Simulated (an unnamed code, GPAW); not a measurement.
# Pb chain with CO on top of one atom: current against bias, fitted and tested on a withheld row

System: Pb chain with CO on top of one atom, 13 Pb, 1 C and 1 O in the cell. Cell as run: a = 9.000, b = 9.000, c = 37.700 Å, angles 90.0, 90.0, 90.0°, 15 atoms.

Method: unnamed-code plane waves; relaxation of the junction with the lead ends held; PAW set soft_1; GPAW LCAO, PAW setups; Landauer transmission from Green's functions with principal layers (ASE), zero bias (GPAW 26.7.0). Settings shared by all rows: DZP basis, PBE, grid spacing 0.18 Å, smearing width 0.1 eV, energies (-2, 2, 0.025) eV, broadening 0.0001 eV, 1×1×2 SCF mesh, 13 k-points along the leads, period 8.7 Å, temperature 300 K. Spin-orbit coupling is left out, which matters for the heavy atoms here. The currents use the zero-bias T(E) throughout, which holds only while the bias is small against the distance to the nearest feature.

Current through one cell, from the zero-bias transmission. not self-consistent under bias; the bias window is split evenly.

Results; the value marked ? is withheld:

```
bias (V)  current (μA)
     0.1          15.7
     0.2          31.3
     0.5             ?
       1         151.1
     1.5         217.4
       2         261.7
```

What current should the row at bias = 0.5 V hold? Fit a suitable law to the other rows.

**Law.** With a transmission fixed at zero bias and a window split evenly, the current is odd in the bias: the first term is the conductance and the next ones follow the change of the transmission across the window. In symbols, I = c1 V + c3 V³ + c5 V⁵, with current in μA.

**Fit.** Least squares on 5 rows gives c1 = 154.478, c3 = -2.1918 and c5 = -0.92807.

```
bias (V)  computed     fit  computed − fit
     0.1      15.7   15.45            0.25
     0.2      31.3   30.88            0.42
       1     151.1  151.36           -0.26
     1.5     217.4  217.27            0.13
       2     261.7  261.72           -0.02
```

In this fit the linear term is a conductance of 1.99 G₀ (G₀ = 77.48 μS).

**Prediction.** At bias = 0.5 V the law predicts 76.94 μA. The computed value is 77.7 μA, 0.76 above the prediction (1.0 % of it). The row lies between fitted rows, so this is an interpolation. The miss is 3 times the rms residual of the fit, 0.26.

Run time: 3 min on 1 thread of AMD EPYC 7R13 (Zen 3), shared host (GPAW, transmission, PBE, LCAO, Pb13CO, 15 atoms, k-mesh 1×1×2, basis dzp, transverse mesh 1×1).

[Logs are printed without paths, hosts, clocks, repeated set-up lines and the standing remarks that a program may print on its own settings, such as how far it seeks lower states.]

[Hosts, paths, dates, database ids (printed as entryN), source tags and the programs' standing remarks are cut or masked in the printed files.]
